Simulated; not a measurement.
# Transmission past a defect: zigzag graphene nanoribbon (N = 4, H edges), B and B in place of neighbours C and C, part 4 of 5

Wanted: the relaxed defect and the transmission past it, beside the channels of the perfect wire.

DFT PBE, plane waves, PAW; relaxation of a wire's period (the session's first sound run).

So far, conductance of the lead as this run defines it (G₀): step 3 (the wire at its relaxed period) 1.00.

### 5. Transmission between the leads

This step: DFT PBE, plane waves, PAW; transmission of a junction in a wire.

The cell is now read as a scatterer between two semi-infinite leads, named by two sites one period apart. The scattering states in its self-consistent potential are matched to the leads' states at each energy. One point across is taken, as for a wire in vacuum.

File input.yaml:

```yaml
crystal:
  lattice:
    - [16.24, 0.0, 0.0]
    - [0.0, 7.0, 0.0]
    - [0.0, 0.0, 22.1619184381]
  atoms:
    - { symbol: H, position: [0.214140537, 0.5, -1.0e-10] }
    - { symbol: C, position: [0.28138967, 0.5, -1.0e-10], spin: 0.13 }
    - { symbol: C, position: [0.455769488, 0.5, -1.0e-10] }
    - { symbol: C, position: [0.544230512, 0.5, -1.0e-10] }
    - { symbol: C, position: [0.71861033, 0.5, -1.0e-10], spin: 0.13 }
    - { symbol: H, position: [0.785859463, 0.5, -1.0e-10] }
    - { symbol: C, position: [0.323314848, 0.5, 0.0555555559] }
    - { symbol: C, position: [0.412337909, 0.5, 0.0555555559] }
    - { symbol: C, position: [0.587662091, 0.5, 0.0555555559] }
    - { symbol: C, position: [0.676685152, 0.5, 0.0555555559] }
    - { symbol: H, position: [0.214140537, 0.5, 0.1111111109] }
    - { symbol: C, position: [0.28138967, 0.5, 0.1111111109], spin: 0.13 }
    - { symbol: C, position: [0.455769488, 0.5, 0.1111111109] }
    - { symbol: C, position: [0.544230512, 0.5, 0.1111111109] }
    - { symbol: C, position: [0.71861033, 0.5, 0.1111111109], spin: 0.13 }
    - { symbol: H, position: [0.785859463, 0.5, 0.1111111109] }
    - { symbol: C, position: [0.323314848, 0.5, 0.1666666669] }
    - { symbol: C, position: [0.412337909, 0.5, 0.1666666669] }
    - { symbol: C, position: [0.587662091, 0.5, 0.1666666669] }
    - { symbol: C, position: [0.676685152, 0.5, 0.1666666669] }
    - { symbol: H, position: [0.214140537, 0.5, 0.2222222219] }
    - { symbol: C, position: [0.28138967, 0.5, 0.2222222219], spin: 0.13 }
    - { symbol: C, position: [0.455769488, 0.5, 0.2222222219] }
    - { symbol: C, position: [0.544230512, 0.5, 0.2222222219] }
    - { symbol: C, position: [0.71861033, 0.5, 0.2222222219], spin: 0.13 }
    - { symbol: H, position: [0.785859463, 0.5, 0.2222222219] }
    - { symbol: C, position: [0.323314848, 0.5, 0.2777777779] }
    - { symbol: C, position: [0.412337909, 0.5, 0.2777777779] }
    - { symbol: C, position: [0.587662091, 0.5, 0.2777777779] }
    - { symbol: C, position: [0.676685152, 0.5, 0.2777777779] }
    - { symbol: H, position: [0.2102697993, 0.5, 0.3294141415] }
    - { symbol: C, position: [0.2775790927, 0.5, 0.3320671817], spin: 0.1 }
    - { symbol: C, position: [0.4545877089, 0.5, 0.3330451101] }
    - { symbol: C, position: [0.5454122781, 0.5, 0.3330451023] }
    - { symbol: C, position: [0.7224209532, 0.5, 0.3320671669], spin: 0.1 }
    - { symbol: H, position: [0.7897302177, 0.5, 0.3294141605] }
    - { symbol: C, position: [0.3185947063, 0.5, 0.3876591326] }
    - { symbol: C, position: [0.407012973, 0.5, 0.3864826292] }
    - { symbol: C, position: [0.5929870089, 0.5, 0.3864825963] }
    - { symbol: C, position: [0.6814053009, 0.5, 0.3876591129] }
    - { symbol: H, position: [0.2097776206, 0.5, 0.4445256996] }
    - { symbol: C, position: [0.2771879134, 0.5, 0.4445513115], spin: 0.15 }
    - { symbol: B, position: [0.4515090086, 0.5, 0.4446434638] }
    - { symbol: B, position: [0.5484909872, 0.5, 0.4446434487] }
    - { symbol: C, position: [0.7228120256, 0.5, 0.4445513327], spin: 0.15 }
    - { symbol: H, position: [0.7902223189, 0.5, 0.4445257983] }
    - { symbol: C, position: [0.31848768, 0.5, 0.5015030855] }
    - { symbol: C, position: [0.4069524117, 0.5, 0.5027813293] }
    - { symbol: C, position: [0.593047551, 0.5, 0.5027813275] }
    - { symbol: C, position: [0.6815122705, 0.5, 0.5015030743] }
    - { symbol: H, position: [0.2098255726, 0.5, 0.5593992095] }
    - { symbol: C, position: [0.2771537004, 0.5, 0.5569620717], spin: 0.1 }
    - { symbol: C, position: [0.4544720375, 0.5, 0.5562561555] }
    - { symbol: C, position: [0.5455279396, 0.5, 0.5562561545] }
    - { symbol: C, position: [0.7228463049, 0.5, 0.5569620483], spin: 0.1 }
    - { symbol: H, position: [0.7901744082, 0.5, 0.5593990991] }
    - { symbol: C, position: [0.3225421766, 0.5, 0.6114205461] }
    - { symbol: C, position: [0.4119225754, 0.5, 0.6114682458] }
    - { symbol: C, position: [0.5880774119, 0.5, 0.6114682314] }
    - { symbol: C, position: [0.6774578363, 0.5, 0.6114205422] }
    - { symbol: H, position: [0.214140537, 0.5, 0.6666666669] }
    - { symbol: C, position: [0.28138967, 0.5, 0.6666666669], spin: 0.13 }
    - { symbol: C, position: [0.455769488, 0.5, 0.6666666669] }
    - { symbol: C, position: [0.544230512, 0.5, 0.6666666669] }
    - { symbol: C, position: [0.71861033, 0.5, 0.6666666669], spin: 0.13 }
    - { symbol: H, position: [0.785859463, 0.5, 0.6666666669] }
    - { symbol: C, position: [0.323314848, 0.5, 0.7222222219] }
    - { symbol: C, position: [0.412337909, 0.5, 0.7222222219] }
    - { symbol: C, position: [0.587662091, 0.5, 0.7222222219] }
    - { symbol: C, position: [0.676685152, 0.5, 0.7222222219] }
    - { symbol: H, position: [0.214140537, 0.5, 0.7777777779] }
    - { symbol: C, position: [0.28138967, 0.5, 0.7777777779], spin: 0.13 }
    - { symbol: C, position: [0.455769488, 0.5, 0.7777777779] }
    - { symbol: C, position: [0.544230512, 0.5, 0.7777777779] }
    - { symbol: C, position: [0.71861033, 0.5, 0.7777777779], spin: 0.13 }
    - { symbol: H, position: [0.785859463, 0.5, 0.7777777779] }
    - { symbol: C, position: [0.323314848, 0.5, 0.8333333329] }
    - { symbol: C, position: [0.412337909, 0.5, 0.8333333329] }
    - { symbol: C, position: [0.587662091, 0.5, 0.8333333329] }
    - { symbol: C, position: [0.676685152, 0.5, 0.8333333329] }
    - { symbol: H, position: [0.214140537, 0.5, 0.8888888889] }
    - { symbol: C, position: [0.28138967, 0.5, 0.8888888889], spin: 0.13 }
    - { symbol: C, position: [0.455769488, 0.5, 0.8888888889] }
    - { symbol: C, position: [0.544230512, 0.5, 0.8888888889] }
    - { symbol: C, position: [0.71861033, 0.5, 0.8888888889], spin: 0.13 }
    - { symbol: H, position: [0.785859463, 0.5, 0.8888888889] }
    - { symbol: C, position: [0.323314848, 0.5, 0.9444444444] }
    - { symbol: C, position: [0.412337909, 0.5, 0.9444444444] }
    - { symbol: C, position: [0.587662091, 0.5, 0.9444444444] }
    - { symbol: C, position: [0.676685152, 0.5, 0.9444444444] }
magnetization:
  spin_polarized: true
kpoints:
  mp_grid: { grid: [1, 1, 4] }
scf:
  occupations: { method: fermi_dirac, width: 0.05 }
hamiltonian:
  xc: pbe
output:
  transmission:
    e_range: [-1.26, 1.26]
    de: 0.035
    kmesh: [1, 1]
    reduced_basis: true
    leads: [[81, 1]]
  dos: { projected: true, e_range: [-4, 3] }
  write_potential: true
  write_density: true
  volumetric_format: npy
  elf: true
basis:
  ecutwfc: "350 eV"
```

Command:

```console
$ dft run input.yaml --threads 4 --pin off --max-ram 16384MiB --backend cpu --events-out ev --progress --plain --runs-dir out
```

Numbers of over 12 decimals in the logs are rounded to 6 here.

Log:

```text
Warning: the atoms were moved onto the symmetric positions of the space group found under crystal.symmetry.tolerance 1.0e-5 (fractional; no operation is sought that the atoms, as they stand in a round, miss by more than twice it, and no atom is moved by as much as it), and the run uses the moved positions. Before a round's move an operation carried an atom to 2.46e-6 Å from where it should land, the largest such dist [...]
[...]
Crystal: 90 atoms, lattice volume = 2519.367 Å³
Basis set: ecut = 350 eV, 37467 PW (Γ)
Bands: 244, of which v1, the nominal top of the filled ones, is band 152 counted from 1 (151 counted from 0)
Symmetry: 4 space group operations
[...]
k-points: 3 of 4 (time reversal used)
[...]
Starting moments: Σ|m| = 2.26 μB on 18 of 90 sites
[...]
SCF iter   1: F=—  HF=-18209.106578 eV  |F-HF|=—  |Δ(HF+E_count)|=         —  Δρ=3.66e-2 (↑3.56e-2 ↓3.66e-2)  dr2=1.43e2  dr2_m=3.95e-2  M=1.268 μB ∫|m|=1.628 μB  β_m=0.30  ethr=3.10e-3  ⟨swp⟩=6.0  Hψ=6917  notcnv=0  defer=290
[...]
SCF iter   2: F=—  HF=-18174.835720 eV  |F-HF|=—  |Δ(HF+E_count)|=    3.43e1  Δρ=2.31e-2 (↑2.25e-2 ↓2.31e-2)  dr2=5.65e1  dr2_m=2.73e-2  M=1.515 μB ∫|m|=1.893 μB  β_m=0.30  ethr=3.10e-3  ⟨swp⟩=2.0  Hψ=2656  notcnv=0  defer=494
spin-set hold released at iteration 2 (site moments show no strong build): the magnetisation degrees of freedom join the quasi-Newton model from the next iteration; the mixer history was kept
SCF iter   3: F=—  HF=-18154.012258 eV  |F-HF|=—  |Δ(HF+E_count)|=    2.08e1  Δρ=6.98e-3 (↑6.98e-3 ↓6.16e-3)  dr2=5.08e0  dr2_m=2.47e-2  M=1.776 μB ∫|m|=2.126 μB  β_m=0.30  ethr=3.10e-3  ⟨swp⟩=3.7  Hψ=2978  notcnv=0  defer=496
[...]
SCF iter  18: F=-18154.415815 eV  HF=-18154.415815 eV  |F-HF|=6.37e-10  |Δ(HF+E_count)|=   6.77e-9  Δρ=2.74e-7 (↑2.74e-7 ↓1.77e-7)  dr2=4.76e-9  dr2_m=5.38e-10  M=2.719 μB ∫|m|=3.931 μB  ethr=6.08e-12  ⟨swp⟩=3.0  Hψ=3612  notcnv=0
SCF 1 converged in 18 iterations: F = -18154.415815 eV  dr2 = 4.76e-9
[...]
transmission: 8 of 72 steps passed
transmission: 15 of 72 steps passed
[...]
transmission: 72 of 72 steps passed
WARN: The output density's exchange-correlation potential varies sharply where the density is thin. Do not read a vacuum level from v_tot or v_xc, or from such a field of the output density. On a cell that repeats whose density bears no net charge and no dipole along the vacuum's axis use v_es (v_loc + v_h of the components); under efield.dipole_correction with no amplitude use v_es + v_field, which holds any externa [...]
SCF converged after 18 iterations
Magnetization: 2.7191 μB (153.3595 up, 150.6405 down)
Absolute magnetization: 3.9311 μB (∫|ρ↑−ρ↓|, with the PAW one-centre terms)
[...]
Per-site moments (μB) at R_I (Å): [(-0.00106391, 0.450502), (0.027617, 0.450502), (-0.00177514, 0.585312), (-0.00177514, 0.585312), (0.027617, 0.450502), (-0.00106391, 0.450502), (-0.011125, 0.580362), (0.0075758, 0.585312), (0.0075758, 0.585312), (-0.011125, 0.580362), (-0.001122, 0.450502), (0.029072, 0.450502), (-0.00155607, 0.585312), (-0.00155607, 0.585312), (0.029072, 0.450502), (-0.001122, 0.450502), (-0.01210 [...]
Free energy (F): -18154.415815 eV
[...]
Internal energy: -18154.315797 eV  (E = F + TS)
E sigma→0 (E₀):  -18154.365806 eV
Entropy (-TS):   -0.100018 eV (-1.111 meV/atom)
Fermi energy:    -1.296337 eV
[...]
--- Band table (eV; the first three rows and the last of 6) ---
  k-point 0 ↑: bands = [... 148 lower, -1.7750, -1.7091, -1.5739, -1.3804, -1.3751, -1.3182, -1.2712, -0.0062, ... 88 higher]
  k-point 1 ↑: bands = [... 148 lower, -1.7229, -1.7092, -1.6019, -1.4203, -1.4176, -1.2561, -1.0748, -0.3064, ... 88 higher]
  k-point 2 ↑: bands = [... 148 lower, -1.8255, -1.7090, -1.4988, -1.3883, -1.3783, -1.3609, -0.7844, -0.6094, ... 88 higher]
  k-point 2 ↓: bands = [... 148 lower, -1.7158, -1.6324, -1.1309, -1.1095, -0.9397, -0.8914, -0.5597, -0.4374, ... 88 higher]
--- Transmission ---
  basis      : 825 plane waves across, 36 finite elements along
  points     : 1, standing for a mesh of 1 x 1
[...]
crystal 0  : C8H2, at the sites [81, 1], period 2.4624 Å, over 14.77 Å; its Hamiltonian steps by up to 58.5 meV: too much for a lead, lay more layers or, if its atoms are ordered, name the step of that order
[...]
filled         : 1.7 meV under the level at which it is neutral
    channels       : 1.000000e0 up, 1.000000e0 down
[...]
junction   : crystal 0 to crystal 0, 1.15 to 20.85 Å
    transmission   : 9.736814e-1 up, 7.390093e-1 down
    conductance    : 5.8498e13 S/m² at 300 K (5.8629e13 on every other energy)
    error estimate : 0.2 % from the energy spacing and 0.0 % from band edges of the leads and from resonances (wavevectors taken as independent; lower de), 7.4 % from the steps of its leads' Hamiltonians or their offsets (lay more layers), 0.0 % from the distance to neutral
    resistance     : 8.2491e-4 Ω µm² beyond half of each lead's own
```

It took 29 min on 4 threads of Arm Neoverse V2, shared host; peak memory 7.5 GiB.

Numbers from this step:

| Property | Result |
| --- | --- |
| energy at zero smearing | -18154.3658 eV |
| total moment | 2.719 μB |
| absolute moment | 3.931 μB |
| transmission at the energy nearest the Fermi level, spin up | 0.9737 |
| transmission at the energy nearest the Fermi level, spin down | 0.7390 |
| step of the lead's Hamiltonian | 58.5 meV |
| conductance of the junction | 0.8583 G₀ |

Table of transmission by energy, zero at the Fermi level:

```tsv
energy (eV)	spin up	spin down
-1.190	0.371	0.298
-1.085	0.412	0.331
-1.015	0.441	0.355
-0.910	0.488	0.391
-0.805	0.536	0.430
-0.700	0.587	0.470
-0.595	0.638	0.512
-0.490	0.689	0.555
-0.385	0.734	0.598
-0.315	0.758	0.627
-0.210	1.97	0.670
-0.175	2.11	0.683
-0.105	0.997	0.710
0.000	0.974	0.739
0.105	0.948	0.944
0.140	0.941	1.25
0.210	0.928	0.887
0.315	0.913	0.703
0.385	0.906	0.770
0.490	0.897	0.944
0.595	0.891	0.948
0.700	0.886	0.943
0.805	0.883	0.937
0.910	0.881	0.930
1.015	0.879	0.925
1.085	0.879	0.921
1.190	0.878	0.917
```

Open channels of the lead against energy, zero at the Fermi level:

```tsv
energy (eV)	spin up	spin down
-1.26	1	1
-1.19	1	1
-1.08	1	1
-1.01	1	1
-0.91	1	1
-0.84	1	1
-0.73	1	1
-0.67	1	1
-0.56	1	1
-0.49	1	1
-0.39	1	1
-0.32	1	1
-0.21	3	1
-0.14	1	1
-0.04	1	1
0.00	1	1
0.04	1	1
0.14	1	4
0.21	1	1
0.32	1	1
0.39	1	1
0.49	1	1
0.56	1	1
0.67	1	1
0.73	1	1
0.84	1	1
0.91	1	1
1.01	1	1
1.08	1	1
1.19	1	1
1.26	1	1
```

Projected DOS an atom over height of the atomic layer and energy from the Fermi level.  broadened by a Gaussian of 0.15 eV, since few k-points sample the long cell.

Values in states/eV, 12 rows by 16 columns, each cell a mean:
```
0.040 0.023 0.037 0.027 0.026 0.029 0.020 0.025 0.033 0.020 0.036 0.029 0.031 0.037 0.025 0.033
0.038 0.032 0.038 0.033 0.035 0.032 0.044 0.027 0.045 0.024 0.040 0.034 0.035 0.041 0.031 0.040
0.057 0.114 0.071 0.099 0.097 0.098 0.171 0.094 0.124 0.072 0.101 0.081 0.085 0.097 0.071 0.115
0.063 0.120 0.080 0.121 0.124 0.176 0.405 0.218 0.152 0.096 0.116 0.087 0.093 0.096 0.077 0.111
0.041 0.045 0.049 0.049 0.058 0.157 0.441 0.234 0.069 0.043 0.052 0.045 0.042 0.061 0.031 0.065
0.032 0.025 0.039 0.021 0.028 0.057 0.040 0.063 0.036 0.017 0.033 0.034 0.027 0.040 0.028 0.041
0.039 0.092 0.070 0.072 0.102 0.223 0.137 0.260 0.103 0.087 0.059 0.088 0.060 0.050 0.083 0.063
0.211 0.134 0.155 0.188 0.204 0.340 0.193 0.400 0.161 0.237 0.136 0.154 0.181 0.143 0.142 0.109
0.178 0.116 0.213 0.205 0.199 0.188 0.123 0.192 0.170 0.231 0.188 0.163 0.142 0.151 0.191 0.136
0.232 0.208 0.230 0.193 0.205 0.275 0.236 0.311 0.189 0.223 0.198 0.235 0.215 0.180 0.221 0.165
0.287 0.226 0.254 0.246 0.244 0.210 0.149 0.206 0.205 0.283 0.226 0.252 0.258 0.231 0.281 0.212
0.283 0.175 0.215 0.251 0.286 0.324 0.224 0.336 0.264 0.289 0.202 0.193 0.238 0.239 0.290 0.218
```
Columns: height of the atomic layer (Å) from 1.23 to 22.2; rows upwards: energy from the Fermi level (eV) from -3.98 to 1.47.

Spin density in the ca plane at fractional y = 0.500, with atoms of H and C and B within 0.2 Å of it.

Ten even steps from '0' (-0.02 e/Å³) to '9' (0.10 e/Å³), each cell a mean:
```
11111111111111111111111111111111111111111111
11111111111111111111111111111111111111111111
11111111111111111111111111111111111111111111
11111111111111111111111111111111111111111111
11111111111111111111111111101111111111111111
11111111111111111111111111111111111111111111
52111144211125411113631111493111146211114411
21100111100012110001111000121000111100011110
11111111111111111111111111111111111111111111
11121111112111112211111221111122111112111111
11111111111111111111111111111111111111111111
11111111111111111111111111111111111111111111
11111111111111111111111111111111111111111111
11111111112111111211111211111112111112111111
11111111111111111211111221111122111112111111
11111111111111111111111111111111111111111111
31100122110113210011321001232000123100012210
42111133111124311112531111483111135211113311
11111111111111111111111111101111111111111111
11111111111111111111111111111111111111111111
11111111111111111111111111111111111111111111
11111111111111111111111111111111111111111111
11111111111111111111111111111111111111111111
11111111111111111111111111111111111111111111
```
Columns run along c (16.0 Å, from fractional 0.00 to 0.72 of the cell), rows up along a (16.2 Å). Atoms in or near the plane, at fractional coordinates: C at (0.06, 0.32), C at (0.06, 0.41), C at (0.06, 0.59), C at (0.06, 0.68), H at (0.11, 0.21), C at (0.11, 0.28), C at (0.11, 0.46), C at (0.11, 0.54), C at (0.11, 0.72), H at (0.11, 0.79), C at (0.17, 0.32), C at (0.17, 0.41), C at (0.17, 0.59), C at (0.17, 0.68) and more.

Valence density in the ca plane at fractional y = 0.500, with atoms of H and C and B within 0.2 Å of it. It is the smooth field of the valence electrons, not physical close to the nuclei.

Ten even steps from '0' (0.0 e/Å³) to '9' (1.9 e/Å³), each cell a mean:
```
00000000000000000000000000000000000000000000
00000000000000000000000000000000000000000000
00000000000000000000000000000000000000000000
00000000000000000000000000000000000000000000
31000133100013200002420000242000024200013310
94101388310148720026951002695100269510138831
98544799754589974469997557999655799864589975
57999866799976689996568998546899855799986689
12697311379621138952115984111498411269731137
34899533589853369974348997324899743589853358
99877999976899997789998666535666899987799997
96211499521259841126973112454211379521259842
97323599632369952247984223444322489632369963
89989988998998899899899888535888998998998899
13698422379731248963236995213699622379742248
13698421379731248962125984212599421369732247
79989988998998899998789999778999987899998899
97323599632369852248985335897433589742369963
83100277200038620015941001594100158410027720
10000011000001100001210000121000012100001100
00000000000000000000000000000000000000000000
00000000000000000000000000000000000000000000
00000000000000000000000000000000000000000000
00000000000000000000000000000000000000000000
```
Columns run along c (16.0 Å, from fractional 0.00 to 0.72 of the cell), rows up along a (16.2 Å). Atoms in or near the plane, at fractional coordinates: C at (0.06, 0.32), C at (0.06, 0.41), C at (0.06, 0.59), C at (0.06, 0.68), H at (0.11, 0.21), C at (0.11, 0.28), C at (0.11, 0.46), C at (0.11, 0.54), C at (0.11, 0.72), H at (0.11, 0.79), C at (0.17, 0.32), C at (0.17, 0.41), C at (0.17, 0.59), C at (0.17, 0.68) and more.

Electrostatic potential energy in the ca plane at fractional y = 0.500, with atoms of H and C and B within 0.2 Å of it. With pseudopotentials it is smooth inside the atoms' cores, unlike the true potential.

Ten even steps from '0' (-71 eV) to '9' (3 eV), each cell a mean:
```
99999999999999999999999999999999999999999999
99999999999999999999999999999999999999999999
99999999999999999999999999999999999999999999
99999999999999999999999999999999999999999999
99967999986799998679999769999967999986899997
99855899985699997469998658999856899974799996
77500576740167673027776105777501677730277761
01666720376761047674016667202666610465650156
46899865799986579997558998646899855799975589
02788710488872048885016888303788721488851168
45511566752376663036456215645511654630364562
99744799976689986468998447999744799863589985
88622699963489984148887215888622788841388873
23633643663474355245236436424533632553452264
24799731589983158986237998524899732689863379
34899853689985469996347998535899743689863379
13644620464562145455125436413534621553552254
88611688851278884138887215888612788841388873
99856999985699998469999648999855999974799996
99988999998899999789999889999988999998999999
99999999999999999999999999999999999999999999
99999999999999999999999999999999999999999999
99999999999999999999999999999999999999999999
99999999999999999999999999999999999999999999
```
Columns run along c (16.0 Å, from fractional 0.28 to 1.00 of the cell; values clipped at the 3rd and 97th percentile), rows up along a (16.2 Å). Atoms in or near the plane, at fractional coordinates: H at (0.00, 0.21), C at (0.00, 0.28), C at (0.00, 0.46), C at (0.00, 0.54), C at (0.00, 0.72), H at (0.00, 0.79), H at (0.33, 0.21), C at (0.33, 0.28), C at (0.33, 0.45), C at (0.33, 0.55), C at (0.33, 0.72), H at (0.33, 0.79), C at (0.39, 0.32), C at (0.39, 0.41) and more.

By hand: the program gives 5.8498 × 10^13 S/m² over the cell's cross-section of 113.68 Å² = 1.137 × 10^-18 m², so one cell conducts 6.650 × 10^-5 S. Divided by G0 = 2e²/h = 7.748 × 10^-5 S this is 0.858 G0, a resistance of 15.0 kΩ.

The conductance is 0.858 G₀, with 1 spin-up and 1 spin-down channels open in the lead. The lead's Hamiltonian steps by 58.5 meV, which the program calls too much for a lead. The largest term of the program's error estimate is 7 %, from the steps of its leads' Hamiltonians or their offsets.

(Continued in part 5 of 5.)

[Logs are printed without paths, hosts, clocks, repeated set-up lines and the standing remarks that a program may print on its own settings, such as how far it seeks lower states.]

[Hosts, paths, dates, database ids (printed as entryN), source tags and the programs' standing remarks are cut or masked in the printed files.]
